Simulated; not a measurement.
**2H-MoSSe bilayer (AA) in a perpendicular field**

Aim: how the 2H-MoSSe bilayer (AA) screens a field along its normal, and what the field does to its bands. A positive field points along +c.

Calculated with an electronic-structure code; plane-wave DFT, PBE-D3(BJ), built-in PAW, in the first sound run; inputs show where later runs differ.

Most raw output is cut from this account.

### Step 1. The starting structure

The cell holds 6 atoms: 2 Se, 2 Mo and 2 S. Its edges and angles: a = 3.250 Å, b = 3.250 Å, c = 27.836 Å, α = 90.0°, β = 90.0°, γ = 120.0°. Regions: layer 1: 2H-MoSSe, 3 atoms (1 Se, 1 Mo and 1 S); layer 2: 2H-MoSSe, 3 atoms (1 Se, 1 Mo and 1 S). Vacuum lies along c.

### Step 2. Relaxation

The starting cell is a guess, so the in-plane lattice and the atoms are relaxed first, with the slab cut off from its images along the normal. The program lengthens the vector along the normal by itself, so c and the volume that it reports differ from the typed ones.

File input.yaml:

```yaml
crystal:
  lattice:
    - [3.25, 0.0, 0.0]
    - [-1.625, 2.8145825623, 0.0]
    - [0.0, 0.0, 27.8361427565]
  atoms:
    - { symbol: Se, position: [0.3333333333, 0.6666666667, 0.3233206583] }
    - { symbol: Mo, position: [0.0, 0.0, 0.3882874707] }
    - { symbol: S, position: [0.3333333333, 0.6666666667, 0.4452151107] }
    - { symbol: Se, position: [0.3333333333, 0.6666666667, 0.5547848893] }
    - { symbol: Mo, position: [0.0, 0.0, 0.6197517018] }
    - { symbol: S, position: [0.3333333333, 0.6666666667, 0.6766793417] }
  periodic: [true, true, false]
kpoints:
  mp_grid: { grid: [12, 12, 1] }
hamiltonian:
  xc: pbe
  dispersion: d3bj
scf:
  occupations: { method: fermi_dirac, width: 0.05 }
  convergence: { dr2_threshold: 1.0e-09 }
relax:
  f_tol: 0.004
  max_steps: 90
  cell: {}
output:
  write_potential: true
  write_density: true
  volumetric_format: npy
```

The run is started by

```bash
$ dft run input.yaml --threads 4 --pin off --max-ram 6144MiB --backend cpu --events-out ev --progress --plain --runs-dir out
```

Run time: 89 s. Hardware: 4 threads of Arm Neoverse V1, shared host; peak memory 0.88 GiB; 5.6 min of CPU time.

Relaxation path:

| step | energy less that of the first step (eV) | largest force component (eV/Å) | volume (Å³) |
| --- | --- | --- | --- |
| 1 | 0.0000 | 1.9586 | 397.66 |
| 2 | -0.2184 | 1.4767 | 393.83 |
| 3 | -0.3644 | 0.2054 | 392.56 |
| 4 | -0.3720 | 0.1105 | 389.52 |
| 5 | -0.3727 | 0.0490 | 388.79 |
| 6 | -0.3728 | 0.0044 | 389.08 |
| 7 | -0.3728 | 0.0001 | 389.05 |
| 8* | -0.3724 | 0.0001 | 389.05 |

Relaxation steps marked * repeat the geometry before them on a plane-wave basis chosen anew for their cell, so energy and pressure can jump there.

Forces are held to the 6 operations that the run works with; a distortion that breaks them can't arise in this run.

| cell as run | before | after | change |
| --- | --- | --- | --- |
| a (Å) | 3.250 | 3.215 | -1.1 % |
| b (Å) | 3.250 | 3.215 | -1.1 % |

The atoms that moved most (Å, along periodic axes as changes of fractional coordinates times the final cell, across vacuum about the mean position):

| atom | dx | dy | dz | length |
| --- | --- | --- | --- | --- |
| Se4 | 0.000 | 0.000 | 0.273 | 0.273 |
| S3 | 0.000 | 0.000 | -0.258 | 0.258 |
| Mo2 | 0.000 | 0.000 | -0.205 | 0.205 |
| Mo5 | 0.000 | 0.000 | 0.174 | 0.174 |
| S6 | 0.000 | 0.000 | 0.123 | 0.123 |
| Se1 | 0.000 | 0.000 | -0.107 | 0.107 |

The relaxed structure:

```cif
data_structure
_symmetry_space_group_name_H-M 'P 1'
_symmetry_Int_Tables_number 1
_cell_length_a 3.2146
_cell_length_b 3.2146
_cell_length_c 43.4723
_cell_angle_alpha 90.000
_cell_angle_beta 90.000
_cell_angle_gamma 120.000
_cell_volume 389.05
loop_
_atom_site_label
_atom_site_type_symbol
_atom_site_fract_x
_atom_site_fract_y
_atom_site_fract_z
_atom_site_occupancy
Se1 Se 0.33333 0.66667 0.20457 1
Mo2 Mo 0.00000 0.00000 0.24391 1
S3 S 0.33333 0.66667 0.27915 1
Se4 Se 0.33333 0.66667 0.36151 1
Mo5 Mo 0.00000 0.00000 0.40083 1
S6 S 0.33333 0.66667 0.43612 1
```

The lattice constant a goes from 3.250 to 3.215 Å.

### Step 3. Atoms held, field 0

A sawtooth potential applies the field, turning back in the middle of the vacuum. With the dipole correction the typed value is the field outside the slab. The induced dipole is small, so the SCF threshold is tight.

The cell differs from the one that the last finished run ended in (c 43.472 → 28.066 Å).

File input.yaml:

```yaml
crystal:
  lattice:
    - [3.2146149113, 0.0, 0.0]
    - [-1.6073074557, 2.7839381766, 0.0]
    - [0.0, 0.0, 28.0660873164]
  atoms:
    - { symbol: Se, position: [0.3333333333, 0.6666666667, 0.3206717024] }
    - { symbol: Mo, position: [0.0, 0.0, 0.3816048898] }
    - { symbol: S, position: [0.3333333333, 0.6666666667, 0.4361925384] }
    - { symbol: Se, position: [0.3333333333, 0.6666666667, 0.5637581819] }
    - { symbol: Mo, position: [0.0, 0.0, 0.6246657612] }
    - { symbol: S, position: [0.3333333333, 0.6666666667, 0.6793282976] }
kpoints:
  mp_grid: { grid: [18, 18, 1] }
  band_path:
    path: [[0, 0, 0], [0.5, 0, 0], [0.33333333, 0.33333333, 0], [0, 0, 0]]
    npoints: 16
hamiltonian:
  xc: pbe
  dispersion: d3bj
scf:
  occupations: { method: fermi_dirac, width: 0.02585 }
  convergence: { dr2_threshold: 1.0e-10 }
efield:
  axis: 3
  dipole_correction: true
  ramp_position: 0.97
  ramp_width: 0.06
  amplitude: 0
output:
  dos: { projected: true, e_range: [-6, 5] }
  bader: true
  write_potential: true
  write_density: true
  volumetric_format: npy
  elf: true
```

Elapsed: 34 s, on 4 threads; peak memory 0.84 GiB.

Numbers from this step:

* gap on the k-mesh: 0.9959 eV
* dipole along the normal: -0.07156 e·Å
* gap along the path: 0.9959 eV
* smallest direct gap along the path: 0.9959 eV
* step between the vacuum levels: 1.447 eV
* ionisation energy, upper face: 6.003 eV
* electron affinity, upper face: 5.007 eV
* ionisation energy, lower face: 4.556 eV
* gap, the smaller of path and mesh: 0.9959 eV

Running mean over a fixed 2.8 Å (it still follows the layers) of the planar mean; the ramp of the sawtooth is left out. Table of electron's electrostatic potential energy less the Fermi level by z:

z (Å), electron's electrostatic potential energy less the Fermi level (eV) and a bar from the least value:
```
        4        4.1 ###########################
        5        4.1 ###########################
        6        4.0 ###########################
        7        3.0 #########################
        8       -0.6 ###################
        9       -5.1 ###########
       10      -10.6 #
       11      -11.4 
       12       -8.1 ######
       13       -1.6 #################
       14        1.4 #######################
       15       -0.7 ###################
       16       -5.8 ##########
       17      -10.1 ##
       18      -10.7 #
       19       -5.9 ##########
       20        0.0 ####################
       21        4.5 ############################
       22        5.5 ##############################
       23        5.5 ##############################
       24        5.5 ##############################
```

The density of states has structure finer than the step of the table below, so its rows give means over 0.25 eV, whole bins alone (the curve runs from -6 to 2.38 eV). Peaks (eV: height): -4.370: 15.5, -4.150: 12.6, -3.570: 9.36, -1.700: 9.15, 1.690: 11.4, 1.940: 9.69, 2.110: 9.17.

Density of states against energy, zero at the Fermi level of the run, which the smearing sets inside the gap; means over each step:

| energy (eV) | density of states (states/eV a cell) |
| --- | --- |
| -5.75 | 3.61 |
| -5.50 | 4.72 |
| -5.25 | 3.98 |
| -5.00 | 6.11 |
| -4.75 | 2.41 |
| -4.50 | 4.67 |
| -4.25 | 7.74 |
| -4.00 | 4.56 |
| -3.75 | 3.96 |
| -3.50 | 6.79 |
| -3.25 | 4.37 |
| -3.00 | 4.66 |
| -2.75 | 5.72 |
| -2.50 | 5.00 |
| -2.25 | 5.73 |
| -2.00 | 5.21 |
| -1.75 | 5.69 |
| -1.50 | 3.50 |
| -1.25 | 3.34 |
| -1.00 | 3.70 |
| -0.75 | 2.15 |
| -0.50 | 0.691 |
| -0.25 | 0 |
| 0.00 | 0 |
| 0.25 | 0 |
| 0.50 | 0.991 |
| 0.75 | 4.05 |
| 1.00 | 2.72 |
| 1.25 | 6.82 |
| 1.50 | 6.14 |
| 1.75 | 6.97 |
| 2.00 | 7.40 |
| 2.25 | 4.87 |

Projected DOS per atom over height of the atomic layer and energy from the Fermi level. Layers: Se Mo S Se Mo S from below.

Ten even steps from '0' (0.00 states/eV) to '9' (2.61 states/eV), each cell a mean:
```
131293
163291
292261
281000
261000
000000
000000
000010
000162
021242
162321
131543
432323
443132
323132
132355
132222
445445
222100
445111
111455
111321
```
Columns: height of the atomic layer (Å) from 9 to 19.1 (not evenly spaced); rows upwards: energy from the Fermi level (eV) from -5.96 to 2.32.

Electronic bands along the path, in eV, zero at the Fermi level of the run, which the smearing sets inside the gap:

| point | band 33 | band 34 | band 35 | band 36 | band 37 | band 38 | band 39 | band 40 |
| --- | --- | --- | --- | --- | --- | --- | --- | --- |
| Γ | -1.63 | -1.63 | -1.15 | -0.50 | 1.71 | 1.71 | 2.05 | 2.05 |
| halfway | -2.09 | -1.87 | -1.66 | -1.18 | 0.73 | 1.22 | 1.37 | 1.86 |
| M | -1.86 | -1.78 | -1.17 | -1.11 | 1.01 | 1.40 | 1.70 | 2.08 |
| halfway | -2.76 | -2.38 | -1.41 | -0.73 | 0.89 | 1.57 | 1.70 | 2.11 |
| K | -3.36 | -2.60 | -1.18 | -0.50 | 0.50 | 1.19 | 1.59 | 2.19 |
| halfway | -2.25 | -1.89 | -1.52 | -1.09 | 0.52 | 1.15 | 1.19 | 1.60 |
| Γ | -1.63 | -1.63 | -1.15 | -0.50 | 1.71 | 1.71 | 2.05 | 2.05 |

Valence density in the ca plane at fractional y = 0.667, with atoms of Se and S within 0.2 Å of it. It is the smooth field of the valence electrons, not physical close to the nuclei.

Ten steps, logarithmic in the rise over the least value, from '0' (0 e/Å³) to '9' (27 e/Å³), each cell a mean:
```
00000000000000011112221111000000001111222111
00000000000000011112221110000000001111222111
00000000000001122211221221100000112221121222
00000000000012354321112333210001245432111233
00000000000013698421112323320001379842112332
00000000000013799521113323320001379842112332
00000000000012465321112333210001246532111233
00000000000001222211222222100000122221121222
```
Columns run along c (16.0 Å, from fractional 0.12 to 0.69 of the cell), rows up along a (3.2 Å). Atoms in or near the plane, at fractional coordinates: Se at (0.32, 0.33), S at (0.44, 0.33), Se at (0.56, 0.33), S at (0.68, 0.33).

ELF in the ca plane at fractional y = 0.667, with atoms of Se and S within 0.2 Å of it. It is the smooth field of the valence electrons, not physical close to the nuclei.

Ten even steps from '0' (0.00) to '9' (0.92), each cell a mean:
```
00000000000012233212321233210001233321232133
00000000000001233212321222100000123321232122
00000000001356777632224677641014677753222467
00000000014789877763137888984038987775224787
00000000136899733663247525995149973476325752
00000000136899733663247514995149962366325741
00000000024799877763237878994038986776224787
00000000001367777642224788762015777763222578
```
Columns run along c (16.0 Å, from fractional 0.12 to 0.69 of the cell), rows up along a (3.2 Å). Atoms in or near the plane, at fractional coordinates: Se at (0.32, 0.33), S at (0.44, 0.33), Se at (0.56, 0.33), S at (0.68, 0.33).

Electrostatic potential energy in the ca plane at fractional y = 0.667, with atoms of Se and S within 0.2 Å of it. With pseudopotentials it is smooth inside the atoms' cores, unlike the true potential.

Values in eV, 5 rows by 16 columns, each cell a mean:
```
  7   7   7   7   6   4  -1 -13   1   6   7   6   4  -2 -12   2
  7   7   7   7   6  -3  -2  -6  -1   2   7   5  -3  -2  -6  -1
  7   7   7   7   2 -13 -10   1 -20 -19   6  -1 -12  -8   1 -24
  7   7   7   7   0 -10 -11   2 -24 -23   6  -3  -8  -9   1 -27
  7   7   7   7   4 -10  -5  -3  -8  -5   7   3 -11  -3  -2  -9
```
Columns run along c (16.0 Å, from fractional 0.12 to 0.69 of the cell; values clipped at the 3rd and 97th percentile), rows up along a (3.2 Å). Atoms in or near the plane, at fractional coordinates: Se at (0.32, 0.33), S at (0.44, 0.33), Se at (0.56, 0.33), S at (0.68, 0.33).

The gap is 1.00 eV, with the valence edge 6.00 eV and the conduction edge 5.01 eV under the upper vacuum level.

### Step 4. Atoms held, field 0.03 V/Å

input.yaml: that of step 3 with these lines changed.

```diff
@@ -28,6 +28,4 @@
   ramp_width: 0.06
-  amplitude: 0
+  amplitude: 0.03
 output:
-  dos: { projected: true, e_range: [-6, 5] }
-  bader: true
   write_potential: true
@@ -35,2 +33 @@
   volumetric_format: npy
-  elf: true
```

The job ended after 24 s (4 threads; peak memory 0.81 GiB; 93 s of CPU time).

The dipole is -0.0554 e·Å, 0.0161 e·Å from its value without field, and the gap 0.956 eV.

### Step 5. Single point, field -0.03 V/Å

input.yaml: that of step 4 with these lines changed.

```diff
@@ -28,3 +28,3 @@
   ramp_width: 0.06
-  amplitude: 0.03
+  amplitude: -0.03
 output:
```

Wall time 23 s (4 threads); peak memory 0.8 GiB.

The dipole is -0.0877 e·Å, -0.0161 e·Å from its value without field, and the gap 1.036 eV.

### Step 6. Single point, field 0.15 V/Å

input.yaml: that of step 5 with these lines changed.

```diff
@@ -28,3 +28,3 @@
   ramp_width: 0.06
-  amplitude: -0.03
+  amplitude: 0.15
 output:
```

It took 24 s on 4 threads; peak memory 0.8 GiB.

The dipole is 0.00917 e·Å, 0.0807 e·Å from its value without field, and the gap 0.800 eV.

### Step 7. Single point, field 0.25 V/Å

input.yaml: that of step 6 with these lines changed.

```diff
@@ -28,3 +28,3 @@
   ramp_width: 0.06
-  amplitude: 0.15
+  amplitude: 0.25
 output:
```

Elapsed: 25 s, on 4 threads; peak memory 0.81 GiB.

The dipole is 0.0632 e·Å, 0.135 e·Å from its value without field, and the gap 0.673 eV.

### Step 8. Single point, field -0.25 V/Å

input.yaml: that of step 7 with these lines changed.

```diff
@@ -28,4 +28,6 @@
   ramp_width: 0.06
-  amplitude: 0.25
+  amplitude: -0.25
 output:
+  dos: { projected: true, e_range: [-6, 5] }
+  bader: true
   write_potential: true
@@ -33 +35,2 @@
   volumetric_format: npy
+  elf: true
```

Run time: 36 s. Hardware: 4 threads; peak memory 0.82 GiB; 2.3 min of CPU time.

The dipole is -0.206 e·Å, -0.134 e·Å from its value without field, and the gap 1.298 eV.

### Step 9. Response, atoms held

This step: plane-wave DFT, PBE-D3(BJ), built-in PAW; response to a field along the normal, atoms held.

The dipoles give the slope, and the difference of two potentials shows where the field is screened.

Numbers from this step:

```
equivalent conductor thickness p/(ε₀AE) : 10.87 Å
distance between the outer atoms        : 10.07 Å
```

Table of dipole of the cell by applied field:

| applied field (V/Å) | dipole of the cell (e·Å) |
| --- | --- |
| -0.250 | -0.206 |
| -0.030 | -0.0877 |
| 0.000 | -0.0716 |
| 0.030 | -0.0554 |
| 0.150 | 0.00917 |
| 0.250 | 0.0632 |

Local field over the applied field, running mean. From the potentials at -0.03 and 0.03 V/Å; running mean over 2.5 Å. Table of local field over applied field by z:

| z (Å) | local field over applied field |
| --- | --- |
| 4.5 | 0.998 |
| 5.0 | 0.995 |
| 5.5 | 0.985 |
| 6.0 | 0.960 |
| 6.5 | 0.898 |
| 7.0 | 0.781 |
| 7.5 | 0.618 |
| 8.0 | 0.442 |
| 8.5 | 0.270 |
| 9.0 | 0.137 |
| 9.5 | 0.0675 |
| 10.0 | 0.0411 |
| 10.5 | 0.0313 |
| 11.0 | 0.0410 |
| 11.5 | 0.0604 |
| 12.0 | 0.106 |
| 12.5 | 0.204 |
| 13.0 | 0.321 |
| 13.5 | 0.407 |
| 14.0 | 0.434 |
| 14.5 | 0.397 |
| 15.0 | 0.300 |
| 15.5 | 0.180 |
| 16.0 | 0.0901 |
| 16.5 | 0.0503 |
| 17.0 | 0.0368 |
| 17.5 | 0.0340 |
| 18.0 | 0.0507 |
| 18.5 | 0.0829 |
| 19.0 | 0.161 |
| 19.5 | 0.300 |
| 20.0 | 0.473 |
| 20.5 | 0.647 |
| 21.0 | 0.805 |
| 21.5 | 0.914 |
| 22.0 | 0.967 |
| 22.5 | 0.988 |
| 23.0 | 0.996 |
| 23.5 | 0.999 |

Electrons, planar mean, per unit field. Table of induced electron density by z:

| z (Å) | induced electron density (e/Å³ per V/Å) |
| --- | --- |
| 5 | 2.2e-5 |
| 6 | 1.9e-4 |
| 7 | 0.00128 |
| 8 | 0.00354 |
| 9 | 8.2e-4 |
| 10 | -7.5e-4 |
| 11 | 3.5e-4 |
| 12 | -7.4e-4 |
| 13 | -0.00289 |
| 14 | 2.2e-4 |
| 15 | 0.00259 |
| 16 | 6.2e-4 |
| 17 | -6.0e-4 |
| 18 | 2.7e-4 |
| 19 | -9.6e-4 |
| 20 | -0.00362 |
| 21 | -0.00111 |
| 22 | -1.5e-4 |
| 23 | -1.7e-5 |

The smaller of the gaps on the path and on the k-mesh, counted as 0 under 0.03 eV. Table of gap by applied field:

| applied field (V/Å) | gap (eV) |
| --- | --- |
| -0.250 | 1.30 |
| -0.030 | 1.04 |
| 0.000 | 0.996 |
| 0.030 | 0.957 |
| 0.150 | 0.800 |
| 0.250 | 0.673 |

By hand: between -0.03 and 0.03 V/Å the dipole changes by 0.03225 e·Å, a slope of 0.5374 e·Å²/V. A perfect conductor of thickness t has p = ε₀AEt, so t = 180.95 × 0.5374 / 8.949 = 10.87 Å (e/ε₀ = 180.95 V·Å, A in Å²).

The induced dipole is that of a conductor 10.87 Å thick.

### Step 10. Relaxing in the field, field 0.1 V/Å

This step: plane-wave DFT, PBE-D3(BJ), built-in PAW.

Now the atoms may follow the field. A weak field makes forces of meV/Å to tens of meV/Å, so the force tolerance is set well below the usual one.

input.yaml, the sections that differ from step 8:

```yaml
kpoints:
  mp_grid: { grid: [12, 12, 1] }
efield:
  axis: 3
  dipole_correction: true
  ramp_position: 0.97
  ramp_width: 0.06
  amplitude: 0.1
relax:
  f_tol: 0.001
  max_steps: 60
output:
  write_potential: true
  write_density: true
  volumetric_format: npy
# crystal, hamiltonian, scf: as in step 8
```

It took 18 s on 4 threads; peak memory 0.63 GiB.

Hardly anything moved in the relaxation; the energy changed by under 0.2 meV an atom.

This step gave:

```yaml
dipole_along_the_normal: -0.01771 e·Å
```

The relaxation took 3 steps and lowered the energy by 2.5e-6 eV; the largest force on the free atoms ends at 6.3e-4 eV/Å.

The dipole is -0.0177 e·Å, 0.0539 e·Å from its value without field, and the gap on the mesh 0.866 eV.

### Step 11. Field on, atoms free, field -0.1 V/Å

The opposite sign, again from the field-free geometry; the difference of the two cancels what relaxes without a field.

input.yaml: that of step 10 with these lines changed.

```diff
@@ -25,3 +25,3 @@
   ramp_width: 0.06
-  amplitude: 0.1
+  amplitude: -0.1
 relax:
```

The job ended after 19 s (4 threads; peak memory 0.64 GiB).

Hardly anything moved in the relaxation; the energy changed by under 0.2 meV an atom.

This step gave:

| Property | Result |
| --- | --- |
| gap on the k-mesh | 1.125 eV |
| dipole along the normal | -0.1253 e·Å |

The relaxation took 3 steps and lowered the energy by 3.3e-6 eV; the largest force on the free atoms ends at 5.3e-4 eV/Å.

The dipole is -0.125 e·Å, -0.0538 e·Å from its value without field, and the gap on the mesh 1.125 eV.

[end of part 1 of 2]

[Logs are printed without paths, hosts, clocks, repeated set-up lines and the standing remarks that a program may print on its own settings, such as how far it seeks lower states.]

[Hosts, paths, dates, database ids (printed as entryN), source tags and the programs' standing remarks are cut or masked in the printed files.]

[Maps of the electrostatic potential energy from the program leave out the sawtooth potential of an applied field or a dipole correction, so their vacuum need not be flat; planar profiles and work functions include it.]

[The density of states shown here was stored with 400 of the rows of the run's finer table, so its peaks can read low, often by over a quarter, or be missed, and its means over a window can be off by a tenth or more.]
